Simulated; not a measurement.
Entries from a set of simulations; values are calculated unless marked as measured.

```
The 1T-HfSSe monolayer under a gate
1.0
     3.67453    0.00000    0.00000
    -1.83727    3.18224    0.00000
     0.00000    0.00000   36.43688
Se Hf S
1 1 1
Direct
  0.66667 0.33333 0.45833
  0.00000 0.00000 0.50321
  0.33333 0.66667 0.54167
# method: plane-wave DFT, PBE-D3(BJ), built-in PAW (and 2 further levels or steps)
# program: unnamed code
# settings of one run: cutoff 420 eV, 48×48×1 k-mesh, Fermi-Dirac occupations, smearing width 0.02585 eV, 1 layers, stack 1T-HfSSe monolayer, gates one, above, added electrons 0, PAW set soft 2, distance from the layer to a gate 6 Å
# cost: 12 runs, 13 min in all on 4 threads of Intel Xeon Platinum 8488C (Sapphire Rapids), shared host (the runs of this entry)
# notes: The program’s warnings: xc potential rough in thin density. Spin-orbit coupling is left out, which matters for the bands of elements this heavy.
# gap with uncharged gates: 0.727 eV
# gate voltage at 6×10¹³ holes per cm²: -6.21 V
# Fermi level shift at 6×10¹³ holes per cm²: -0.61 eV
# gate voltage at 6×10¹³ electrons per cm²: +5.86 V
# Fermi level shift at 6×10¹³ electrons per cm²: +0.42 eV
# total capacitance near 4×10¹³ holes per cm²: 1.64 µF/cm²
# mean quantum capacitance near 4×10¹³ holes per cm²: 38 µF/cm²
```

[Logs are printed without paths, hosts, clocks, repeated set-up lines and the standing remarks that a program may print on its own settings, such as how far it seeks lower states.]

[Hosts, paths, dates, database ids (printed as entryN), source tags and the programs' standing remarks are cut or masked in the printed files.]

[Maps of the electrostatic potential energy from the program leave out the sawtooth potential of an applied field or a dipole correction, so their vacuum need not be flat; planar profiles and work functions include it.]
